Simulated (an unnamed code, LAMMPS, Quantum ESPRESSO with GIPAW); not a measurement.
# NMR parameters of a model of aluminosilicate glass, Si4Al6Sr7O24, part 4 of 4

LAMMPS, the unnamed code and Quantum ESPRESSO with GIPAW; PBE.

So far. Step 3 (Field gradients): ELF in the ac plane at fractional y = 0.393, with atoms of Si and Al and O within 0.2 Å of it. It is the smooth field of the valence electrons, not physical close to the nuclei.

## 8. A run with a fault

Level of this step: DFT, PBE, plane-wave PAW (pslibrary 1.0.0 recipes), scalar-relativistic, GIPAW shieldings (Quantum ESPRESSO with GIPAW).

The input, nmr.in:

```
&inputgipaw
  job = 'nmr'
  prefix = 'x'
  tmp_dir = './tmp/'
  restart_mode = 'from_scratch'
  verbosity = 'low'
  q_gipaw = 0.01
  spline_ps = .true.
  conv_threshold = 1.0d-04
  use_nmr_macroscopic_shape = .false.
  pawproj(1) = .true.
  pawproj(2) = .true.
  pawproj(3) = .true.
  pawproj(4) = .true.
/
```

Launch:

```
$ mpirun -np 4 gipaw.x -in nmr.in > nmr.out
```

Log:

```text
[banner, memory and clock lines left out]
[a note of our patched build left out]

     Parallelizing q-star over 1 images

     IMPORTANT: XC functional enforced from input :
     Exchange-correlation= PBE
                           (   1   4   3   4   0   0   0)
     Any further DFT definition will be discarded
     Please, verify this is what you really want

     Check: negative core charge=   -0.000003
[...]
projs nearly linearly dependent: l=0  n1,n2= 1, 2  s=  0.99266918
[...]
alpha_pv=     65.8271 eV

     spline_ps is .false., expect some extrapolation errors

     q-space interpolation up to    60.00 Rydberg

     GIPAW job: nmr
     NMR macroscopic correction: no
[...]
Computing the magnetic susceptibility     isolve=0    ethr=  0.1000E-03
     Starting from scratch
     k-point #    1 of     1      pool #  1

     End of magnetic susceptibility calculation

     f-sum rule (1st term):
          -247.4719          0.1894          0.1854
             0.1895       -247.5490          0.1553
             0.1790          0.1439       -247.4621

     f-sum rule (2nd term):
            -4.6017          0.0079         -0.0043
             0.0079         -4.6062          0.0102
            -0.0046          0.0104         -4.5900

     f-sum rule (should be  -252.1926):
          -252.0736          0.1974          0.1810
             0.1974       -252.1551          0.1655
             0.1744          0.1543       -252.0521

[... susceptibilities left out ...]
     Contributions to the NMR chemical shifts: -------------------------------

     Macroscopic shape contribution in ppm:                    0.00
             0.0000          0.0000          0.0000
             0.0000          0.0000          0.0000
             0.0000          0.0000          0.0000

     Core contribution in ppm:

     Atom  1  Si  pos: (  0.874012  0.523528  0.160491)  core sigma:         837.79
     Atom  2  Si  pos: (  0.486752  0.232121  0.795558)  core sigma:         837.79
     Atom  3  Si  pos: (  0.047845  0.413028  0.709225)  core sigma:         837.79
     Atom  4  Si  pos: (  0.207196  0.952229  0.198800)  core sigma:         837.79
     Atom  5  Al  pos: (  0.735506  0.808888  0.315977)  core sigma:         766.76
     Atom  6  Al  pos: (  0.612233  0.249578  0.240050)  core sigma:         766.76
[...]
Atom 11  Sr  pos: (  0.142874  0.695144  0.514534)  core sigma:        3441.03
     Atom 12  Sr  pos: (  0.709357  0.510265  0.511979)  core sigma:        3441.03
[...]
Atom 18  O   pos: (  0.181324  0.394734  0.575445)  core sigma:         271.07
     Atom 19  O   pos: (  0.898825  0.321576  0.593756)  core sigma:         271.07
[...]
Bare contribution in ppm:

[...]
Atom 24  O   pos: (  0.710322  0.079976  0.275471)  Total sigma:         246.93
[...]
O      24    anisotropy:     76.29    eta:    0.8636
[...]
Atom 25  O   pos: (  0.630099  0.122915  0.756188)  Total sigma:         154.85
[...]
O      25    anisotropy:   -149.03    eta:    0.3251
[...]
Atom 26  O   pos: (  0.564283  0.260688  0.044318)  Total sigma:         235.79
[...]
O      26    anisotropy:    133.79    eta:    0.3431
[...]
Atom 27  O   pos: (  0.408879  0.580245  0.458396)  Total sigma:         220.98
[...]
O      27    anisotropy:     88.87    eta:    0.5986
[...]
Atom 28  O   pos: (  0.717207  0.780624  0.515401)  Total sigma:          88.95
[...]
O      28    anisotropy:    112.52    eta:    0.9855
[...]
Atom 29  O   pos: (  0.025683  0.965607  0.224635)  Total sigma:         140.99
[...]
O      29    anisotropy:    -93.62    eta:    0.4171
[...]
Atom 30  O   pos: (  0.760906  0.396395  0.248390)  Total sigma:         188.51
[...]
O      30    anisotropy:     96.94    eta:    0.2580
[...]
Atom 31  O   pos: (  0.099210  0.366872  0.879138)  Total sigma:         209.90
[...]
O      31    anisotropy:    116.11    eta:    0.3534
[...]
Atom 32  O   pos: (  0.345067  0.779815  0.716234)  Total sigma:         114.78
[...]
O      32    anisotropy:    225.67    eta:    0.5687
[...]
Atom 33  O   pos: (  0.261783  0.189747  0.210362)  Total sigma:         211.83
[...]
O      33    anisotropy:    110.24    eta:    0.8640
[...]
Atom 34  O   pos: (  0.886476  0.673859  0.269514)  Total sigma:         212.15
[...]
O      34    anisotropy:    129.18    eta:    0.0970
[...]
Atom 35  O   pos: (  0.584173  0.723158  0.215993)  Total sigma:         256.23
[...]
O      35    anisotropy:     83.21    eta:    0.6421
[...]
Atom 36  O   pos: (  0.339947  0.527759  0.152252)  Total sigma:         239.03
[...]
O      36    anisotropy:    120.47    eta:    0.7464
[...]
Atom 37  O   pos: (  0.497162  0.284019  0.403550)  Total sigma:         230.21
[...]
O      37    anisotropy:    109.79    eta:    0.3626
[...]
Atom 38  O   pos: ( -0.016251  0.584744  0.703804)  Total sigma:         116.67
[...]
O      38    anisotropy:   -112.35    eta:    0.5711
[...]
Atom 39  O   pos: (  0.498017  0.395273  0.696488)  Total sigma:         174.35
[...]
O      39    anisotropy:    -91.91    eta:    0.8612
[...]
Atom 40  O   pos: (  0.292894  0.829869  0.314480)  Total sigma:         191.81
[...]
O      40    anisotropy:    134.59    eta:    0.3196
[...]
Atom 41  O   pos: (  0.821047  0.552786 -0.012635)  Total sigma:         185.16
[...]
O      41    anisotropy:     99.80    eta:    0.6236
[...]
```

The run ends without an error, but the fault (a loose response threshold) moves σ_iso of Sr17 by -1382.8 ppm. Its numbers are not to be used.

## 9. Outcome

| Quantity | Value |
| --- | --- |
| non-bridging anions per network cation | 0.80 |
| 29Si in Q3 | 3 atoms, mean δ_iso -81.5 ppm |
| 29Si in Q2 | 1 atom, mean δ_iso -85.1 ppm |
| 27Al, Al with 4 neighbours | 6 atoms, mean δ_iso 68.8 ppm, mean P_Q 8.15 MHz |
| 17O, non-bridging Al-O | 3 atoms, mean σ_iso 14.1 ppm, mean P_Q 1.60 MHz |
| 17O, non-bridging Si-O | 5 atoms, mean σ_iso 87.2 ppm, mean P_Q 3.05 MHz |
| 17O, bridging Al-O-Si | 11 atoms, mean σ_iso 168.1 ppm, mean P_Q 4.34 MHz |
| 17O, bridging Al-O-Al | 5 atoms, mean σ_iso 171.1 ppm, mean P_Q 3.12 MHz |
| 87Sr, Sr with 7 neighbours | 3 atoms, mean σ_iso 2807 ppm, mean P_Q 59.42 MHz |
| 87Sr, Sr with 8 neighbours | 2 atoms, mean σ_iso 2832 ppm, mean P_Q 76.00 MHz |
| 87Sr, Sr with 6 neighbours | 2 atoms, mean σ_iso 2899 ppm, mean P_Q 31.65 MHz |

In words: The 41 atoms fall into 10 classes of surroundings; 29Si covers δ_iso -85.1 to -80.4 ppm over Q3 and Q2. The mean 29Si shift doesn't fall clearly at every step from Q2 to Q3 here (+3.6 ppm per bridge), as the usual order would have it; the classes hold few atoms. Non-bridging oxygens have smaller couplings than bridging ones (mean P_Q 2.5 against 4.0 MHz), as their bonds to the modifiers are more ionic. The 87Sr classes overlap, and bond length explains only part of their spread (correlation with the shift (read from the shieldings) -0.22 over 7 atoms). The cell grew by 4.6 % in volume. With LDA the shieldings of Sr move most, by 57.7 ppm r.m.s. A cell this small, quenched at 20 K/ps, samples local units but gives no reliable shares of them. Strain and the lack of motion tend to raise the couplings of tetrahedral and modifier sites above measured ones. Non-bridging oxygen on aluminium is rare in real glasses unless modifiers are in large excess, and a fast quench makes more of it. In tests on four oxide crystals this set-up gave field gradients 4 to 9 % above those of a second PAW code at oxygen, and 6 % below at Al in corundum. Semilocal functionals place the empty d states of Sr too low, which deshields neighbouring O and F too much. The response used a single k-point, (¼, ¼, ¼). In tests on three oxide cells of about 25 atoms that left errors of 1 to 3.5 ppm on Si and Al, under 1 ppm on B, Li and H and 5 to 12 ppm on O (r.m.s., against a shifted 2×2×2 mesh); other nuclei were not tested. Spans missed by up to 10 ppm on Si and Al and by tens of ppm on O, so none are given for anions.

[Banner, clock, file and message-heading lines were taken out of the pw.x and gipaw.x logs.]

[Logs are printed without paths, hosts, clocks, repeated set-up lines and the standing remarks that a program may print on its own settings, such as how far it seeks lower states.]

[Hosts, paths, dates, database ids (printed as entryN), source tags and the programs' standing remarks are cut or masked in the printed files.]

[Where a shifted k mesh is named, it is that of the shielding runs; field gradients and relaxations by the unnamed code can have run on the unshifted mesh.]

[This study's Quantum ESPRESSO runs used a patched development version (8.0dev).]
